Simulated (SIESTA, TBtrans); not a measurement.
# Green-function transport: two Na(110) faces with their outer planes 2.6 Å apart, first of a series, part 3 of 3

How does the conductance change along a series of junctions, the first being two Na(110) faces with their outer planes 2.6 Å apart? The current runs along the third cell vector; the first and last atoms are layers of the leads.

SIESTA 5.4.2 and TBtrans 5.4.2; PBE, numerical atomic orbitals (SZP), PseudoDojo norm-conserving files converted to PSML; Green functions with half-infinite leads (the session's first sound run).

So far, transmission at the Fermi level: step 4 (transmission at zero bias, case gap 2.6 Å) 0.828; step 6 (another cell, case gap 3.1 Å) 0.857; step 8 (another cell, case gap 3.6 Å) 0.749.

### Step 9. Self-consistent junction, 0 V, case gap 4.1 Å

This step: PBE, numerical atomic orbitals (SZP), PseudoDojo norm-conserving files converted to PSML; periodic run of the junction (SIESTA 5.4.2).

Changed here: gap 4.1 Å.

File DEV.fdf:

```
SystemLabel DEV
NumberOfAtoms 12
NumberOfSpecies 1
%block ChemicalSpeciesLabel
  1 11 Na
%endblock ChemicalSpeciesLabel
LatticeConstant 1.0 Ang
%block LatticeVectors
  4.200000 0.000000 0.000000
  2.100000 2.969848 0.000000
  0.000000 0.000000 36.768333
%endblock LatticeVectors
AtomicCoordinatesFormat Ang
%block AtomicCoordinatesAndAtomicSpecies
  0.000000 0.000000 1.484924 1
  2.100000 0.000000 4.454773 1
  0.000000 0.000000 7.424621 1
  2.100000 0.000000 10.394470 1
  0.000000 0.000000 13.364318 1
  2.100000 0.000000 16.334167 1
  0.000000 0.000000 20.434167 1
  2.100000 0.000000 23.404015 1
  0.000000 0.000000 26.373864 1
  2.100000 0.000000 29.343712 1
  0.000000 0.000000 32.313561 1
  2.100000 0.000000 35.283409 1
%endblock AtomicCoordinatesAndAtomicSpecies
XC.Functional GGA
XC.Authors PBE
PAO.BasisSize SZP
PAO.EnergyShift 0.01 Ry
PAO.SplitNorm 0.15
Mesh.Cutoff 300 Ry
ElectronicTemperature 300 K
Spin non-polarized
MaxSCFIterations 200
SCF.MustConverge true
SCF.DM.Tolerance 0.0001
SCF.H.Tolerance 0.001 eV
SCF.Mixer.Method Pulay
SCF.Mixer.Weight 0.05
SCF.Mixer.History 10
WriteMullikenPop 1
%block kgrid.MonkhorstPack
  6 0 0 0.0
  0 8 0 0.0
  0 0 2 0.0
%endblock kgrid.MonkhorstPack
%block TS.Elecs
  Left
  Right
%endblock TS.Elecs
%block TS.Elec.Left
  HS ELEC.TSHS
  DM-init bulk
  chemical-potential Left
  semi-inf-direction -A3
  electrode-position 1
  bulk true
  Eta 0.0001 eV
  Out-of-core true
  tbt.Out-of-core false
%endblock TS.Elec.Left
%block TS.Elec.Right
  HS ELEC.TSHS
  DM-init bulk
  chemical-potential Right
  semi-inf-direction +A3
  electrode-position end -1
  bulk true
  Eta 0.0001 eV
  Out-of-core true
  tbt.Out-of-core false
%endblock TS.Elec.Right
%block TS.ChemPots
  Left
  Right
%endblock TS.ChemPots
%block TS.ChemPot.Left
  mu V/2
  contour.eq
    begin
      C-Left
      T-Left
    end
%endblock TS.ChemPot.Left
%block TS.Contour.C-Left
  part circle
  from -80.0 eV + V/2 to -10 kT + V/2
  points 40
  method g-legendre
%endblock TS.Contour.C-Left
%block TS.Contour.T-Left
  part tail
  from prev to inf
  points 10
  method g-fermi
%endblock TS.Contour.T-Left
%block TS.ChemPot.Right
  mu -V/2
  contour.eq
    begin
      C-Right
      T-Right
    end
%endblock TS.ChemPot.Right
%block TS.Contour.C-Right
  part circle
  from -80.0 eV - V/2 to -10 kT - V/2
  points 40
  method g-legendre
%endblock TS.Contour.C-Right
%block TS.Contour.T-Right
  part tail
  from prev to inf
  points 10
  method g-fermi
%endblock TS.Contour.T-Right
TS.Elecs.Neglect.Principal true
TS.Contours.Eq.Pole 2.5 eV
%block TS.Contours.nEq
  neq
%endblock TS.Contours.nEq
%block TS.Contour.nEq.neq
  part line
  from -|V|/2 - 5 kT to |V|/2 + 5 kT
  delta 0.02 eV
  method mid-rule
%endblock TS.Contour.nEq.neq
Diag.ParallelOverK true
SaveElectrostaticPotential true
DM.UseSaveDM true
SolutionMethod diagon
TS.HS.Save true
```

Launch:

```bash
> OMP_NUM_THREADS=1 mpirun -n 2 siesta DEV.fdf > s3.scf0.out
```

What it wrote:

```text
[...]
initatomlists: Number of atoms, orbitals, and projectors:     12    96    96
siesta: k-grid: Number of k-points = 58
Attempting to read DM from file... Failed...
InitMesh: MESH = 40 x 36 x 400 = 576000
[...]
iscf     Eharris(eV)        E_KS(eV)     FreeEng(eV)     dDmax    Ef(eV) dHmax(eV)
[...]
scf:   12   -14918.632523   -14918.632616   -14918.649220  0.000392 -3.212021  0.048802
   scf:   13   -14918.632755   -14918.632733   -14918.649325  0.000342 -3.211834  0.022059
   scf:   14   -14918.632716   -14918.632728   -14918.649333  0.000083 -3.212105  0.001607
   scf:   15   -14918.632725   -14918.632727   -14918.649333  0.000024 -3.212175  0.000373
[...]
SCF Convergence by DM+H criterion
max |DM_out - DM_in|         :     0.0000235768
max |H_out - H_in|      (eV) :     0.0003725449
SCF cycle converged after 15 iterations
siesta:         Total =  -14918.632727
siesta:         Fermi =      -3.212175
Job completed
```

It took 20 s on 2 MPI ranks of Arm Neoverse V1, shared host; peak memory 0.53 GiB.

Counted from each run's Fermi level, the end layer's on-site energies lie 0.0016 eV from those of the bulk electrode, a small step on average.

### Step 10. Transmission at zero bias, case gap 4.1 Å

This step: PBE, numerical atomic orbitals (SZP), PseudoDojo norm-conserving files converted to PSML; Hamiltonian of the periodic cell between leads' self-energies (TBtrans 5.4.2).

File TBT.fdf:

```
TS.Voltage 0 eV
TBT.HS DEV.TSHS
%block TBT.k
  12 0 0 0.0
  0 14 0 0.0
  0 0 1 0.0
%endblock TBT.k
%block TBT.Contour.line
  from -1.02 eV to 1.02 eV
  delta 0.04 eV
  method mid-rule
%endblock TBT.Contour.line
TBT.T.Bulk true
TBT.DOS.Gf true
TBT.T.Eig 0
TBT.Elecs.Eta 0.0001 eV
%include DEV.fdf
```

Launch:

```bash
> OMP_NUM_THREADS=1 mpirun -n 2 tbtrans TBT.fdf > s3.tbt0.out
```

What it wrote:

```text
[set-up: chosen lines alone; mixer, timer, moment and ruler lines and repeats of a warning are left out throughout]
                           *  WELCOME TO TBtrans  *
reinit: Reading from file TBT.fdf
reinit: System Label: DEV
tbt: Number of transport k-points = 86
tbt: Electronic temperature (reference)             =  300.0000 K
tbt: No applied bias
tbt:           >> Electrodes <<
tbt: >> Left
tbt:   Chemical shift                               =    0.000000 eV
tbt:   Electronic temperature                       =  300.000000 K
[...]
tbt:   Chemical shift                               =    0.000000 eV
tbt:   Electronic temperature                       =  300.000000 K
tbt:   Electrode self-energy imaginary Eta          =  0.1000E-03 eV
ts:              >> TBtrans contour <<
 Left principal cell is perfect!
 Right principal cell is perfect!
Region (4): [A]-device
  [ 5 -- 8 ]
  [ 1 -- 4 ]
  [ 5 -- 6 ]
  [ 9 -- 12 ]
  [ 7 -- 8 ]
Region (3): [TRI] device region
tbt: [memory] sum of electrode and sparse: 851.375 kB
tbt: Estimated file size of DEV.TBT.nc: 1.663 MB
[...]
Currents (ensure entire Fermi function window):
Left -> Right, V [V] / I [A]:  0.00000     V /  0.00000     A
Left -> Right, V [V] / P [W]:  0.00000     V /  0.00000     W
```

It took 12 s on 2 MPI ranks; peak memory 0.19 GiB.

One spin. Transmission against energy, zero at the Fermi level:

```csv
energy (eV),transmission
-1.000,0.357
-0.920,0.377
-0.800,0.406
-0.720,0.423
-0.600,0.451
-0.520,0.471
-0.440,0.490
-0.320,0.520
-0.240,0.542
-0.160,0.562
-0.040,0.592
0.000,0.604
0.040,0.615
0.160,0.645
0.240,0.666
0.320,0.684
0.440,0.714
0.520,0.734
0.600,0.754
0.720,0.777
0.800,0.767
0.920,0.742
1.000,0.692
```

The conductance is 0.603 G0, 27 % under that of the case gap 2.6 Å. Per area that is a resistance of 0.00267 Ω µm², or 0.794 fΩ m² once the contact resistance of the lead's 0.8590 channels (thermal mean) is taken off.

### Step 11. Self-consistent junction, 0 V, case gap 4.6 Å

This step: PBE, numerical atomic orbitals (SZP), PseudoDojo norm-conserving files converted to PSML; periodic run of the junction (SIESTA 5.4.2).

Changed here: gap 4.6 Å.

Changes to DEV.fdf since step 9:

```diff
@@ -10,3 +10,3 @@
   2.100000 2.969848 0.000000
-  0.000000 0.000000 36.768333
+  0.000000 0.000000 37.268333
 %endblock LatticeVectors
@@ -20,8 +20,8 @@
   2.100000 0.000000 16.334167 1
-  0.000000 0.000000 20.434167 1
-  2.100000 0.000000 23.404015 1
-  0.000000 0.000000 26.373864 1
-  2.100000 0.000000 29.343712 1
-  0.000000 0.000000 32.313561 1
-  2.100000 0.000000 35.283409 1
+  0.000000 0.000000 20.934167 1
+  2.100000 0.000000 23.904015 1
+  0.000000 0.000000 26.873864 1
+  2.100000 0.000000 29.843712 1
+  0.000000 0.000000 32.813561 1
+  2.100000 0.000000 35.783409 1
 %endblock AtomicCoordinatesAndAtomicSpecies
```

Launch:

```bash
> OMP_NUM_THREADS=1 mpirun -n 2 siesta DEV.fdf > s4.scf0.out
```

What it wrote:

```text
[...]
initatomlists: Number of atoms, orbitals, and projectors:     12    96    96
siesta: k-grid: Number of k-points = 58
Attempting to read DM from file... Failed...
InitMesh: MESH = 40 x 36 x 432 = 622080
[...]
iscf     Eharris(eV)        E_KS(eV)     FreeEng(eV)     dDmax    Ef(eV) dHmax(eV)
[...]
scf:   13   -14918.526767   -14918.526748   -14918.543507  0.000347 -3.195464  0.010321
   scf:   14   -14918.526701   -14918.526738   -14918.543479  0.000208 -3.195908  0.029641
   scf:   15   -14918.526715   -14918.526744   -14918.543509  0.000165 -3.196024  0.003448
   scf:   16   -14918.526748   -14918.526746   -14918.543509  0.000015 -3.196024  0.000429
[...]
SCF Convergence by DM+H criterion
max |DM_out - DM_in|         :     0.0000145585
max |H_out - H_in|      (eV) :     0.0004286646
SCF cycle converged after 16 iterations
siesta:         Total =  -14918.526746
siesta:         Fermi =      -3.196024
Job completed
```

Run time: 23 s. Hardware: 2 MPI ranks; peak memory 0.55 GiB.

Counted from each run's Fermi level, the end layer's on-site energies lie 0.0070 eV from those of the bulk electrode, a small step on average.

### Step 12. T(E) at 0 V, case gap 4.6 Å

This step: PBE, numerical atomic orbitals (SZP), PseudoDojo norm-conserving files converted to PSML; Hamiltonian of the periodic cell between leads' self-energies (TBtrans 5.4.2).

TBT.fdf is that of step 10.

Launch:

```bash
> OMP_NUM_THREADS=1 mpirun -n 2 tbtrans TBT.fdf > s4.tbt0.out
```

What it wrote:

```text
[set-up: chosen lines alone; mixer, timer, moment and ruler lines and repeats of a warning are left out throughout]
                           *  WELCOME TO TBtrans  *
reinit: Reading from file TBT.fdf
reinit: System Label: DEV
tbt: Number of transport k-points = 86
tbt: Electronic temperature (reference)             =  300.0000 K
tbt: No applied bias
tbt:           >> Electrodes <<
tbt: >> Left
tbt:   Chemical shift                               =    0.000000 eV
tbt:   Electronic temperature                       =  300.000000 K
[...]
tbt:   Chemical shift                               =    0.000000 eV
tbt:   Electronic temperature                       =  300.000000 K
tbt:   Electrode self-energy imaginary Eta          =  0.1000E-03 eV
ts:              >> TBtrans contour <<
 Left principal cell is perfect!
 Right principal cell is perfect!
Region (4): [A]-device
  [ 5 -- 8 ]
  [ 1 -- 4 ]
  [ 5 -- 6 ]
  [ 9 -- 12 ]
  [ 7 -- 8 ]
Region (3): [TRI] device region
tbt: [memory] sum of electrode and sparse: 851.375 kB
tbt: Estimated file size of DEV.TBT.nc: 1.663 MB
[...]
Currents (ensure entire Fermi function window):
Left -> Right, V [V] / I [A]:  0.00000     V /  0.00000     A
Left -> Right, V [V] / P [W]:  0.00000     V /  0.00000     W
```

It took 12 s on 2 MPI ranks; peak memory 0.19 GiB.

One spin. Transmission against energy, zero at the Fermi level:

energy (eV), transmission and a bar from the least value:
```
   -1.000      0.236 
   -0.920      0.251 #
   -0.880      0.260 ##
   -0.800      0.275 ###
   -0.720      0.291 ####
   -0.640      0.308 ######
   -0.600      0.316 ######
   -0.520      0.334 ########
   -0.440      0.351 #########
   -0.360      0.369 ##########
   -0.320      0.379 ###########
   -0.240      0.399 ############
   -0.160      0.418 ##############
   -0.120      0.427 ###############
   -0.040      0.447 ################
    0.000      0.458 #################
    0.040      0.468 ##################
    0.120      0.489 ###################
    0.160      0.499 ####################
    0.240      0.519 ######################
    0.320      0.539 #######################
    0.360      0.549 ########################
    0.440      0.569 ##########################
    0.520      0.589 ###########################
    0.600      0.608 ############################
    0.640      0.616 #############################
    0.720      0.628 ##############################
    0.800      0.624 ##############################
    0.880      0.610 #############################
    0.920      0.614 #############################
    1.000      0.578 ##########################
```

The conductance is 0.458 G0, 0.55 times that of the case gap 2.6 Å. Per area that is a resistance of 0.00352 Ω µm², or 1.64 fΩ m² once the contact resistance of the lead's 0.8590 channels (thermal mean) is taken off.

### Step 13. The junction at zero bias, case gap 5.2 Å

This step: PBE, numerical atomic orbitals (SZP), PseudoDojo norm-conserving files converted to PSML; periodic run of the junction (SIESTA 5.4.2).

Changed here: gap 5.2 Å.

Changes to DEV.fdf since step 11:

```diff
@@ -10,3 +10,3 @@
   2.100000 2.969848 0.000000
-  0.000000 0.000000 37.268333
+  0.000000 0.000000 37.868333
 %endblock LatticeVectors
@@ -20,8 +20,8 @@
   2.100000 0.000000 16.334167 1
-  0.000000 0.000000 20.934167 1
-  2.100000 0.000000 23.904015 1
-  0.000000 0.000000 26.873864 1
-  2.100000 0.000000 29.843712 1
-  0.000000 0.000000 32.813561 1
-  2.100000 0.000000 35.783409 1
+  0.000000 0.000000 21.534167 1
+  2.100000 0.000000 24.504015 1
+  0.000000 0.000000 27.473864 1
+  2.100000 0.000000 30.443712 1
+  0.000000 0.000000 33.413561 1
+  2.100000 0.000000 36.383409 1
 %endblock AtomicCoordinatesAndAtomicSpecies
```

Launch:

```bash
> OMP_NUM_THREADS=1 mpirun -n 2 siesta DEV.fdf > s5.scf0.out
```

What it wrote:

```text
[...]
initatomlists: Number of atoms, orbitals, and projectors:     12    96    96
siesta: k-grid: Number of k-points = 58
Attempting to read DM from file... Failed...
InitMesh: MESH = 40 x 36 x 432 = 622080
[...]
iscf     Eharris(eV)        E_KS(eV)     FreeEng(eV)     dDmax    Ef(eV) dHmax(eV)
[...]
scf:   15   -14918.429807   -14918.429807   -14918.446357  0.000032 -3.178068  0.001716
   scf:   16   -14918.429819   -14918.429813   -14918.446358  0.000187 -3.178597  0.001576
   scf:   17   -14918.429816   -14918.429815   -14918.446358  0.000016 -3.178616  0.001063
   scf:   18   -14918.429814   -14918.429814   -14918.446358  0.000004 -3.178623  0.000379
[...]
SCF Convergence by DM+H criterion
max |DM_out - DM_in|         :     0.0000044985
max |H_out - H_in|      (eV) :     0.0003791090
SCF cycle converged after 18 iterations
siesta:         Total =  -14918.429814
siesta:         Fermi =      -3.178623
Job completed
```

The job ended after 24 s (2 MPI ranks; peak memory 0.55 GiB).

Counted from each run's Fermi level, the end layer's on-site energies lie 0.012 eV from those of the bulk electrode, a small step on average.

### Step 14. T(E) at 0 V, case gap 5.2 Å

This step: PBE, numerical atomic orbitals (SZP), PseudoDojo norm-conserving files converted to PSML; Hamiltonian of the periodic cell between leads' self-energies (TBtrans 5.4.2).

TBT.fdf is that of step 12.

Launch:

```bash
> OMP_NUM_THREADS=1 mpirun -n 2 tbtrans TBT.fdf > s5.tbt0.out
```

What it wrote:

```text
[set-up: chosen lines alone; mixer, timer, moment and ruler lines and repeats of a warning are left out throughout]
                           *  WELCOME TO TBtrans  *
reinit: Reading from file TBT.fdf
reinit: System Label: DEV
tbt: Number of transport k-points = 86
tbt: Electronic temperature (reference)             =  300.0000 K
tbt: No applied bias
tbt:           >> Electrodes <<
tbt: >> Left
tbt:   Chemical shift                               =    0.000000 eV
tbt:   Electronic temperature                       =  300.000000 K
[...]
tbt:   Chemical shift                               =    0.000000 eV
tbt:   Electronic temperature                       =  300.000000 K
tbt:   Electrode self-energy imaginary Eta          =  0.1000E-03 eV
ts:              >> TBtrans contour <<
 Left principal cell is perfect!
 Right principal cell is perfect!
Region (4): [A]-device
  [ 5 -- 8 ]
  [ 1 -- 4 ]
  [ 5 -- 6 ]
  [ 9 -- 12 ]
  [ 7 -- 8 ]
Region (3): [TRI] device region
tbt: [memory] sum of electrode and sparse: 848.875 kB
tbt: Estimated file size of DEV.TBT.nc: 1.663 MB
[...]
Currents (ensure entire Fermi function window):
Left -> Right, V [V] / I [A]:  0.00000     V /  0.00000     A
Left -> Right, V [V] / P [W]:  0.00000     V /  0.00000     W
```

It took 12 s on 2 MPI ranks; peak memory 0.2 GiB.

One spin. The transmission by energy, zero at the Fermi level:

energy (eV), transmission and a bar from the least value:
```
   -1.000      0.125 
   -0.920      0.136 #
   -0.800      0.153 ##
   -0.720      0.165 ###
   -0.600      0.184 #####
   -0.520      0.198 ######
   -0.440      0.212 #######
   -0.320      0.235 #########
   -0.240      0.252 ###########
   -0.160      0.269 ############
   -0.040      0.295 ###############
    0.000      0.305 ###############
    0.040      0.315 ################
    0.160      0.344 ###################
    0.240      0.364 ####################
    0.320      0.384 ######################
    0.440      0.415 #########################
    0.520      0.435 ###########################
    0.600      0.454 ############################
    0.720      0.475 ##############################
    0.800      0.474 ##############################
    0.920      0.475 ##############################
    1.000      0.451 ############################
```

The conductance is 0.305 G0, 0.37 times that of the case gap 2.6 Å. By hand: Mott's formula S = −(π²k²T/3e) d ln T/dE has the factor 7.33 µV/K × eV at 300 K; T(−0.05 eV) = 0.2931 and T(+0.05 eV) = 0.3169 give a slope of 0.782 per eV and S ≈ -5.73 µV/K, against -5.69 from the full integral. Per area that is a resistance of 0.00528 Ω µm², or 3.40 fΩ m² once the contact resistance of the lead's 0.8590 channels (thermal mean) is taken off.

### Step 15. Side by side

Results by setting:

```
     case  conductance (G₀)  thermopower (μV/K)
gap 2.6 Å            0.8251              -2.981
gap 3.1 Å            0.8528              -2.810
gap 3.6 Å            0.7477              -3.005
gap 4.1 Å            0.6034              -3.359
gap 4.6 Å            0.4577              -4.162
gap 5.2 Å            0.3050              -5.693
```

The runs together. Transmission against energy, zero at the Fermi level:

```
energy (eV)  gap 2.6 Å  gap 3.1 Å  gap 3.6 Å  gap 4.1 Å  gap 4.6 Å  gap 5.2 Å
     -1.000      0.558      0.584      0.487      0.357      0.236      0.125
     -0.920      0.588      0.626      0.511      0.377      0.251      0.136
     -0.840      0.609      0.632      0.534      0.397      0.268      0.147
     -0.760      0.616      0.635      0.549      0.414      0.283      0.159
     -0.680      0.633      0.655      0.565      0.432      0.299      0.171
     -0.600      0.657      0.679      0.587      0.451      0.316      0.184
     -0.520      0.681      0.703      0.609      0.471      0.334      0.198
     -0.440      0.696      0.720      0.626      0.490      0.351      0.212
     -0.360      0.719      0.744      0.648      0.509      0.369      0.227
     -0.280      0.751      0.783      0.673      0.531      0.389      0.243
     -0.200      0.775      0.798      0.697      0.552      0.408      0.260
     -0.120      0.783      0.800      0.712      0.571      0.427      0.277
     -0.040      0.810      0.843      0.734      0.592      0.447      0.295
      0.000      0.828      0.857      0.749      0.604      0.458      0.305
      0.040      0.840      0.868      0.761      0.615      0.468      0.315
      0.120      0.852      0.871      0.779      0.635      0.489      0.334
      0.200      0.871      0.894      0.799      0.656      0.509      0.354
      0.280      0.880      0.902      0.813      0.675      0.529      0.374
      0.360      0.898      0.918      0.831      0.694      0.549      0.394
      0.440      0.920      0.942      0.852      0.714      0.569      0.415
      0.520      0.950      0.976      0.875      0.734      0.589      0.435
      0.600      0.982       1.01      0.901      0.754      0.608      0.454
      0.680       1.02       1.06      0.926      0.772      0.623      0.470
      0.720       1.02       1.06      0.934      0.777      0.628      0.475
      0.760       1.01       1.04      0.919      0.768      0.625      0.475
      0.840      0.988       1.01      0.905      0.759      0.619      0.470
      0.920      0.938      0.969      0.870      0.742      0.614      0.475
      1.000      0.870      0.903      0.807      0.692      0.578      0.451
```

### Step 16. Trend over the series

This step: conductance over a series of junctions (SIESTA post-processed).

The members are gathered to read the trend.

Conductance against gap:

```csv
gap (Å),"conductance (G0 = 2e²/h, a cell)"
2.60,0.825
3.10,0.853
3.60,0.748
4.10,0.603
4.60,0.458
5.20,0.305
```

### Step 17. Results

```yaml
conductance_gap_2p6_a: 0.825 G₀
conductance_gap_5p2_a: 0.305 G₀
```

**Reading.** The conductance goes from 0.825 to 0.305 G0 as the gap goes from 2.6 to 5.2 Å, not monotonically: its largest value, 0.853 G0, lies at 3.1 and its least, 0.305 G0, at 5.2. Even the widest spacing passes over 30 % of the lead's channels, so this range is contact, not tunnelling. In the case gap 2.6 Å the junction passes 96 % of what the lead's channels allow, close to ballistic. The geometry stands as built, unrelaxed. The transverse mesh and the energy step were not refined, so the conductance is not shown to be converged. Of the session's 22 records, 8 are not shown: repeated electrode runs and relaxations, cycles of the same form as earlier ones, some side tests of settings, or summaries that rest on unsound runs.

[Logs are printed without paths, hosts, clocks, repeated set-up lines and the standing remarks that a program may print on its own settings, such as how far it seeks lower states.]

[Hosts, paths, dates, database ids (printed as entryN), source tags and the programs' standing remarks are cut or masked in the printed files.]

[The hand estimate by Mott's formula is printed only where it lies within 25 % of the full integral.]
